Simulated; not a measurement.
# Stack of 1T-NiS2 under honeycomb ZnO, shifted by a third of the diagonal in a perpendicular field, part 2 of 2

Wanted: the out-of-plane response of the stack of 1T-NiS2 under honeycomb ZnO, shifted by a third of the diagonal. A positive field points along +c.

Plane-wave DFT, PBE-D3(BJ), built-in PAW.

So far. Step 2 (Relaxing the slab): The lattice constant a goes from 3.320 to 3.294 Å.

## 3. Atoms held, field 0, start network

A sawtooth potential applies the field, turning back in the middle of the vacuum. With the dipole correction the typed value is the field outside the slab. The induced dipole is small, so the SCF threshold is tight.

The cell differs from the one that the last finished run ended in (c 40.987 → 23.247 Å).

File input.yaml:

```yaml
crystal:
  lattice:
    - [3.2940312616, 0.0, 0.0]
    - [-1.6470156308, 2.8527147534, 0.0]
    - [0.0, 0.0, 23.2471258779]
  atoms:
    - { symbol: S, position: [0.6666666667, 0.3333333333, 0.3871446323] }
    - { symbol: Ni, position: [0.0, 0.0, 0.4383766251] }
    - { symbol: S, position: [0.3333333333, 0.6666666667, 0.4894503493] }
    - { symbol: O, position: [0.0, 0.0, 0.6128553677] }
    - { symbol: Zn, position: [0.6666666667, 0.3333333333, 0.610191347] }
kpoints:
  mp_grid: { grid: [18, 18, 1] }
  band_path:
    path: [[0, 0, 0], [0.5, 0, 0], [0.33333333, 0.33333333, 0], [0, 0, 0]]
    npoints: 16
hamiltonian:
  xc: pbe
  dispersion: d3bj
scf:
  occupations: { method: fermi_dirac, width: 0.02585 }
  convergence: { dr2_threshold: 1.0e-10 }
efield:
  axis: 3
  dipole_correction: true
  ramp_position: 0.97
  ramp_width: 0.06
  amplitude: 0
output:
  dos: { projected: true, e_range: [-6, 5] }
  write_potential: true
  write_density: true
  volumetric_format: npy
  elf: true
```

Started as:

```sh
$ dft run input.yaml --threads 2 --pin off --max-ram 3072MiB --backend cpu --events-out ev --progress --plain --runs-dir out
```

Numbers of over 12 decimals in the logs are rounded to 6 here.

What it wrote:

```text
[...]
Crystal: 5 atoms, lattice volume = 218.452 Å³
Basis set: ecut = 420 eV, 4349 PW (Γ)
Bands: 29, of which v1, the nominal top of the filled ones, is band 24 counted from 1 (23 counted from 0)
Symmetry: 6 space group operations
[...]
k-points: 37 of 324 (time reversal used)
[...]
SCF iter   1: F=—  HF=-11532.099000 eV  |F-HF|=—  |Δ(HF+E_count)|=         —  Δρ=8.24e-3  dr2=3.03e-1  ethr=1.77e-3  p=0.058 e·Å  D=4.77e-2 V/Å  ΔV_dip=-1.11 eV  dr2_dipole=6.17e-2  V_vac-E_F(+/−)=4.61/5.72 eV  ⟨swp⟩=9.6  Hψ=5963  notcnv=0
efield: sawtooth ramp at fractional position 0.9700 (set: `efield.ramp_position`, or a place that a band, a saddle search or an elastic batch's reference lends), width 0.0600; the density the first Hamiltonian is built on has a dipole p = 0.058 e·Å; the dipole correction subtracts the counter field D = 4.77e-2 V/Å, which shifts the + side's vacuum level by -1.11 eV against the − side's; the planar-averaged density in the ramp window peaks in size at 1.5e-5 e/Å³
[...]
SCF iter   2: F=—  HF=-11534.260449 eV  |F-HF|=—  |Δ(HF+E_count)|=    2.16e0  Δρ=1.16e-1  dr2=1.31e2  ethr=6.31e-4  p=-0.135 e·Å  D=-1.12e-1 V/Å  ΔV_dip=2.61 eV  dr2_dipole=3.59e1  V_vac-E_F(+/−)=6.58/3.97 eV  ⟨swp⟩=5.2  Hψ=2900  notcnv=0  defer=16  recentre
[...]
SCF iter  17: F=-11532.070316 eV  HF=-11532.070316 eV  |F-HF|=4.18e-10  |Δ(HF+E_count)|=  5.55e-10  Δρ=7.10e-8  dr2=1.27e-11  ethr=1.00e-12  p=0.004 e·Å  D=3.52e-3 V/Å  ΔV_dip=-0.08 eV  dr2_dipole=1.37e-12  V_vac-E_F(+/−)=5.33/5.41 eV  ⟨swp⟩=2.0  Hψ=3074  notcnv=0
SCF 1 converged in 17 iterations: F = -11532.070316 eV  dr2 = 1.27e-11
[...]
NSCF: frozen V_eff on 49 k-points
efield: sawtooth ramp at fractional position 0.9700 (kept from the solve that this one continues, or follows in the run), width 0.0600; the density the first Hamiltonian is built on has a dipole p = 0.004 e·Å; the dipole correction subtracts the counter field D = 3.52e-3 V/Å, which shifts the + side's vacuum level by -0.08 eV against the − side's; the planar-averaged density in the ramp window peaks in size at 1.3e-5 e/Å³
[...]
SCF converged after 17 iterations
Free energy (F): -11532.070316 eV
[...]
Internal energy: -11532.070273 eV  (E = F + TS)
E sigma→0 (E₀):  -11532.070295 eV
Entropy (-TS):   -0.000044 eV (-0.009 meV/atom)
Fermi energy:    -0.713915 eV
Dipole field:    D = 0.003516 V/Å  (p = 0.004245 e·Å, saw-weighted, corrected)
Work function:   Φ+ = 5.3253 eV   Φ− = 5.4071 eV
Levels:          The Fermi level and band energies are counted from a zero that moves with the ramp; work functions are not
[...]
--- Band table (eV; the first three rows and the last of 37) ---
  k-point 0: bands = [... 20 lower, -1.0075, -1.0075, -0.8454, -0.8454, 0.8717, 0.8717, 1.4731, 4.1889, ... 1 higher]
  k-point 1: bands = [... 20 lower, -1.1532, -1.0464, -0.9767, -0.8953, 0.6866, 0.8406, 1.6335, 4.2497, ... 1 higher]
  k-point 2: bands = [... 20 lower, -1.4925, -1.2023, -1.1696, -1.0375, 0.2427, 0.7680, 2.0235, 4.4176, ... 1 higher]
  k-point 36: bands = [... 20 lower, -3.3461, -2.5125, -2.5048, -1.5416, -0.3166, -0.2611, 5.3891, 5.8253, ... 1 higher]
```

It took 60 s on 2 threads of Intel Xeon at 2.50GHz (Skylake/Cascade Lake), shared host; peak memory 0.62 GiB.

Reading the cycles: dr2 is the Hartree energy of the density residual (eV), the measure of convergence; HF is the Harris–Foulkes estimate of the energy, which meets the free energy F at convergence.

Numbers from this step:

- dipole along the normal: 0.004245 e·Å
- gap along the path: 0.2856 eV
- smallest direct gap along the path: 0.9526 eV
- step between the vacuum levels: -0.08177 eV
- ionisation energy, upper face: 5.457 eV
- electron affinity, upper face: 5.171 eV
- ionisation energy, lower face: 5.539 eV
- gap, the smaller of path and mesh: 0.2856 eV

Running mean over a fixed 2.8 Å (it still follows the layers) of the planar mean; the ramp of the sawtooth is left out. The electron's electrostatic potential energy less the Fermi level by z:

| z (Å) | electron's electrostatic potential energy less the Fermi level (eV) |
| --- | --- |
| 3.0 | 5.41 |
| 3.5 | 5.41 |
| 4.0 | 5.41 |
| 4.5 | 5.41 |
| 5.0 | 5.40 |
| 5.5 | 5.40 |
| 6.0 | 5.37 |
| 6.5 | 5.23 |
| 7.0 | 4.58 |
| 7.5 | 2.69 |
| 8.0 | 0.283 |
| 8.5 | -2.35 |
| 9.0 | -5.37 |
| 9.5 | -7.84 |
| 10.0 | -9.08 |
| 10.5 | -8.94 |
| 11.0 | -7.39 |
| 11.5 | -4.81 |
| 12.0 | -2.21 |
| 12.5 | -1.23 |
| 13.0 | -2.02 |
| 13.5 | -2.65 |
| 14.0 | -2.68 |
| 14.5 | -2.53 |
| 15.0 | -1.77 |
| 15.5 | 0.733 |
| 16.0 | 3.77 |
| 16.5 | 5.03 |
| 17.0 | 5.26 |
| 17.5 | 5.31 |
| 18.0 | 5.32 |
| 18.5 | 5.32 |
| 19.0 | 5.33 |
| 19.5 | 5.33 |
| 20.0 | 5.33 |

The density of states has structure finer than the step of the table below, so its rows give means over 0.2 eV, whole bins alone (the curve runs from -6 to 2.13 eV). Peaks (eV: height): -5.50: 17.0, -5.04: 16.0, -4.90: 38.7, -4.81: 22.7, -4.73: 20.0, -2.42: 14.9, -1.01: 11.9.

Density of states against energy, zero at the Fermi level of the run, which the smearing sets inside the gap; means over each step:

```csv
energy (eV),density of states (states/eV a cell)
-5.8,4.28
-5.6,7.14
-5.4,8.27
-5.2,8.59
-5.0,13.7
-4.8,14.4
-4.6,4.33
-4.4,5.07
-4.2,3.15
-4.0,5.03
-3.8,4.24
-3.6,3.95
-3.4,3.29
-3.2,4.22
-3.0,3.85
-2.8,2.53
-2.6,5.55
-2.4,8.86
-2.2,4.11
-2.0,7.50
-1.8,6.20
-1.6,4.29
-1.4,4.70
-1.2,3.71
-1.0,7.51
-0.8,2.95
-0.6,2.61
-0.4,1.61
-0.2,0.523
0.0,0
0.2,1.28
0.4,3.21
0.6,2.97
0.8,3.03
1.0,4.62
1.2,3.00
1.4,1.60
1.6,0.237
1.8,0
```

Projected DOS per atom over height of the atomic layer and energy from the Fermi level. Layers: S Ni S ZnO from below.

Ten even steps from '0' (0.00 states/eV) to '9' (4.82 states/eV), each cell a mean:
```
0000
0000
1110
2220
2220
0000
0000
1010
1113
1111
1311
1511
1911
0201
1301
1201
1311
1410
1316
2117
2135
0013
```
Columns: height of the atomic layer (Å) from 9 to 14.2 (not evenly spaced); rows upwards: energy from the Fermi level (eV) from -5.96 to 2.14.

The electronic bands at the labelled points (eV, zero at the Fermi level of the run, which the smearing sets inside the gap):

```
  point  band 21  band 22  band 23  band 24  band 25  band 26  band 27  band 28
      Γ    -0.29    -0.29    -0.13    -0.13     1.59     1.59     2.19     4.90
halfway    -1.44    -1.11    -0.97    -0.87     0.32     1.34     4.02     5.57
      M    -2.32    -2.19    -1.94    -1.02     0.98     1.33     4.45     6.07
halfway    -2.53    -1.99    -1.77    -0.93     0.54     0.88     5.34     6.72
      K    -2.63    -1.80    -1.79    -0.83     0.40     0.45     6.10     6.54
halfway    -1.73    -1.43    -1.39    -0.73     0.49     0.81     4.51     5.90
      Γ    -0.29    -0.29    -0.13    -0.13     1.59     1.59     2.19     4.90
```

ELF in the ca plane at fractional y = 0.333, with atoms of S and Zn within 0.2 Å of it. It is the smooth field of the valence electrons, not physical close to the nuclei.

Ten even steps from '0' (0.00) to '9' (0.93), each cell a mean:
```
00000000000000025788887422343200111111100000
00000000000000247998668621110000110011100000
00000000000001258997116620000001100001110000
00000000000000258998347620000000110001100000
00000000000000136899888521222100111111100000
00000000000000012567775223565410112221100000
00000000000000000112332124787620124442100000
00000000000000000001121125888620135543100000
00000000000000001245553224677520123332100000
```
Columns run along c (16.0 Å, from fractional 0.07 to 0.76 of the cell), rows up along a (3.3 Å). Atoms in or near the plane, at fractional coordinates: S at (0.39, 0.67), Zn at (0.61, 0.67).

Valence density in the ca plane at fractional y = 0.333, with atoms of S and Zn within 0.2 Å of it. It is the smooth field of the valence electrons, not physical close to the nuclei.

Ten steps, logarithmic in the rise over the least value, from '0' (0 e/Å³) to '9' (26 e/Å³), each cell a mean:
```
00000000000000000012232111110000012221000000
00000000000000000123333210000000136741000000
00000000000000000133223210000000159962000000
00000000000000000123233210000000148852000000
00000000000000000023332211110000124431000000
00000000000000000011222111111000011210000000
00000000000000000000111222221100011110000000
00000000000000000000011222222100011110000000
00000000000000000001111122221100011110000000
```
Columns run along c (16.0 Å, from fractional 0.07 to 0.76 of the cell), rows up along a (3.3 Å). Atoms in or near the plane, at fractional coordinates: S at (0.39, 0.67), Zn at (0.61, 0.67).

Electrostatic potential energy in the ca plane at fractional y = 0.333, with atoms of S and Zn within 0.2 Å of it. With pseudopotentials it is smooth inside the atoms' cores, unlike the true potential.

Values in eV, 5 rows by 16 columns, each cell a mean:
```
  5   5   5   5   5   5  -1 -24  -6   1   2   1 -19  -9   4   5
  5   5   5   5   5   5  -7 -33 -14   2   3  -2 -34 -20   3   4
  5   5   5   5   5   5  -1 -25  -6   1   2   1 -21 -10   4   5
  5   5   5   5   5   5   3   0  -4  -5  -1   4   1   3   5   5
  5   5   5   5   5   5   3   0  -4  -5  -1   4   2   3   5   5
```
Columns run along c (16.0 Å, from fractional 0.07 to 0.76 of the cell; values clipped at the 3rd and 97th percentile), rows up along a (3.3 Å). Atoms in or near the plane, at fractional coordinates: S at (0.39, 0.67), Zn at (0.61, 0.67).

The gap is 0.29 eV, with the valence edge 5.46 eV and the conduction edge 5.17 eV under the upper vacuum level.

## 4. Single point, field 0.1 V/Å

input.yaml: that of step 3 with these lines changed.

```diff
@@ -25,7 +25,6 @@
   dipole_correction: true
-  ramp_position: 0.97
-  ramp_width: 0.06
-  amplitude: 0
+  ramp_position: 0.9509
+  ramp_width: 0.1029
+  amplitude: 0.1
 output:
-  dos: { projected: true, e_range: [-6, 5] }
   write_potential: true
@@ -33,2 +32 @@
   volumetric_format: npy
-  elf: true
```

What it wrote:

```text
[...]
Crystal: 5 atoms, lattice volume = 218.452 Å³
Basis set: ecut = 420 eV, 4349 PW (Γ)
Bands: 29, of which v1, the nominal top of the filled ones, is band 24 counted from 1 (23 counted from 0)
Symmetry: 6 space group operations
[...]
k-points: 37 of 324 (time reversal used)
[...]
k-point 0: bands = [... 20 lower, -1.0323, -1.0323, -0.8257, -0.8257, 0.8470, 0.8470, 1.5084, 3.9280, ... 1 higher]
  k-point 1: bands = [... 20 lower, -1.1767, -1.0706, -0.9597, -0.8763, 0.6619, 0.8159, 1.6698, 3.9867, ... 1 higher]
  k-point 2: bands = [... 20 lower, -1.5125, -1.1995, -1.1914, -1.0208, 0.2181, 0.7432, 2.0626, 4.1536, ... 1 higher]
  k-point 36: bands = [... 20 lower, -3.3700, -2.5383, -2.5272, -1.5209, -0.3408, -0.2873, 5.3920, 5.7937, ... 1 higher]
[key lines of the parts left out:]
SCF converged after 16 iterations
Free energy (F): -11532.072545 eV
Fermi energy:    -0.716391 eV
Dipole field:    D = 0.033423 V/Å  (p = 0.040350 e·Å, saw-weighted, corrected)
```

Run time: 58 s. Hardware: 2 threads; peak memory 0.61 GiB.

The dipole is 0.0404 e·Å, 0.0361 e·Å from its value without field, and the gap 0.242 eV.

## 5. Atoms held, field -0.1 V/Å

input.yaml: that of step 4 with these lines changed.

```diff
@@ -27,3 +27,3 @@
   ramp_width: 0.1029
-  amplitude: 0.1
+  amplitude: -0.1
 output:
```

What it wrote:

```text
[...]
Crystal: 5 atoms, lattice volume = 218.452 Å³
Basis set: ecut = 420 eV, 4349 PW (Γ)
Bands: 29, of which v1, the nominal top of the filled ones, is band 24 counted from 1 (23 counted from 0)
Symmetry: 6 space group operations
[...]
k-points: 37 of 324 (time reversal used)
[...]
k-point 0: bands = [... 20 lower, -0.9824, -0.9824, -0.8665, -0.8665, 0.8969, 0.8969, 1.4351, 4.0271, ... 1 higher]
  k-point 1: bands = [... 20 lower, -1.1298, -1.0225, -0.9946, -0.9153, 0.7117, 0.8658, 1.5945, 4.0843, ... 1 higher]
  k-point 2: bands = [... 20 lower, -1.4712, -1.2046, -1.1504, -1.0529, 0.2677, 0.7932, 1.9812, 4.2513, ... 1 higher]
  k-point 36: bands = [... 20 lower, -3.3217, -2.4862, -2.4820, -1.5639, -0.2920, -0.2346, 5.3849, 5.8566, ... 1 higher]
[key lines of the parts left out:]
SCF converged after 16 iterations
Free energy (F): -11532.071691 eV
Fermi energy:    -0.711845 eV
Dipole field:    D = -0.026289 V/Å  (p = -0.031738 e·Å, saw-weighted, corrected)
```

Run time: 59 s. Hardware: 2 threads; peak memory 0.61 GiB; 1.8 min of CPU time.

The dipole is -0.0317 e·Å, -0.0360 e·Å from its value without field, and the gap 0.331 eV.

## 6. Response, atoms held

This step: plane-wave DFT, PBE-D3(BJ), built-in PAW; response to a field along the normal, atoms held.

The dipoles give the slope, and the difference of two potentials shows where the field is screened.

Numbers from this step:

```
equivalent conductor thickness p/(ε₀AE) : 6.941 Å
distance between the outer atoms        : 5.247 Å
```

Table of dipole of the cell by applied field:

```csv
applied field (V/Å),dipole of the cell (e·Å)
-0.1000,-0.0317
0.0000,0.00425
0.1000,0.0403
```

Local field over the applied field, running mean. From the potentials at -0.1 and 0.1 V/Å; running mean over 2.8 Å. Table of local field over applied field by z:

```csv
z (Å),local field over applied field
4.5,0.998
5.0,0.995
5.5,0.986
6.0,0.961
6.5,0.903
7.0,0.794
7.5,0.645
8.0,0.480
8.5,0.315
9.0,0.171
9.5,0.0699
10.0,0.0245
10.5,0.0201
11.0,0.0488
11.5,0.0955
12.0,0.134
12.5,0.150
13.0,0.160
13.5,0.165
14.0,0.203
14.5,0.288
15.0,0.418
15.5,0.575
16.0,0.734
16.5,0.869
17.0,0.947
17.5,0.980
18.0,0.993
18.5,0.998
19.0,0.999
```

Electrons, planar mean, per unit field. The induced electron density by z:

z (Å), induced electron density (e/Å³ per V/Å) and a bar from the least value:
```
      4.5    0.00001 ################
      5.0    0.00002 ################
      5.5    0.00005 ################
      6.0    0.00015 ################
      6.5    0.00041 #################
      7.0    0.00105 ####################
      7.5    0.00234 #########################
      8.0    0.00359 ##############################
      8.5    0.00217 ########################
      9.0    0.00095 ####################
      9.5    0.00044 ##################
     10.0   -0.00002 ################
     10.5   -0.00003 ################
     11.0   -0.00032 ###############
     11.5   -0.00070 #############
     12.0   -0.00129 ###########
     12.5   -0.00075 #############
     13.0    0.00085 ###################
     13.5    0.00156 ######################
     14.0   -0.00073 #############
     14.5   -0.00037 ##############
     15.0   -0.00402 
     15.5   -0.00306 ####
     16.0   -0.00144 ##########
     16.5   -0.00058 ##############
     17.0   -0.00021 ###############
     17.5   -0.00007 ################
     18.0   -0.00002 ################
     18.5   -0.00001 ################
     19.0    0.00000 ################
```

The smaller of the gaps on the path and on the k-mesh, counted as 0 under 0.03 eV. The gap by applied field:

```csv
applied field (V/Å),gap (eV)
-0.1000,0.331
0.0000,0.286
0.1000,0.242
```

By hand: between -0.1 and 0.1 V/Å the dipole changes by 0.07209 e·Å, a slope of 0.3604 e·Å²/V. A perfect conductor of thickness t has p = ε₀AEt, so t = 180.95 × 0.3604 / 9.397 = 6.94 Å (e/ε₀ = 180.95 V·Å, A in Å²).

The induced dipole is that of a conductor 6.94 Å thick.

## 7. What came out

| Property | Result |
| --- | --- |
| gap without field | 0.286 eV |
| ionisation energy, upper face | 5.46 eV |
| electron affinity, upper face | 5.17 eV |
| step between the vacuum levels | -0.0818 eV |
| equivalent conductor thickness, atoms held | 6.94 Å |

What this shows: The induced dipole equals that of a perfect conductor 6.94 Å thick, while the outer atoms lie 5.25 Å apart; an out-of-plane ε follows only once a thickness t is chosen, by 1 − 1/ε = 6.94 Å / t. The two faces differ: the vacuum level above lies 0.08 eV lower than the one below. The gap goes from 0.29 eV to 0.33 eV at -0.1 V/Å. Semilocal functionals give gaps that are too small, and excitons are not included. The main runs have no spin polarisation; a magnetic state could lie lower and would change these results.

[Logs are printed without paths, hosts, clocks, repeated set-up lines and the standing remarks that a program may print on its own settings, such as how far it seeks lower states.]

[Hosts, paths, dates, database ids (printed as entryN), source tags and the programs' standing remarks are cut or masked in the printed files.]

[Maps of the electrostatic potential energy from the program leave out the sawtooth potential of an applied field or a dipole correction, so their vacuum need not be flat; planar profiles and work functions include it.]
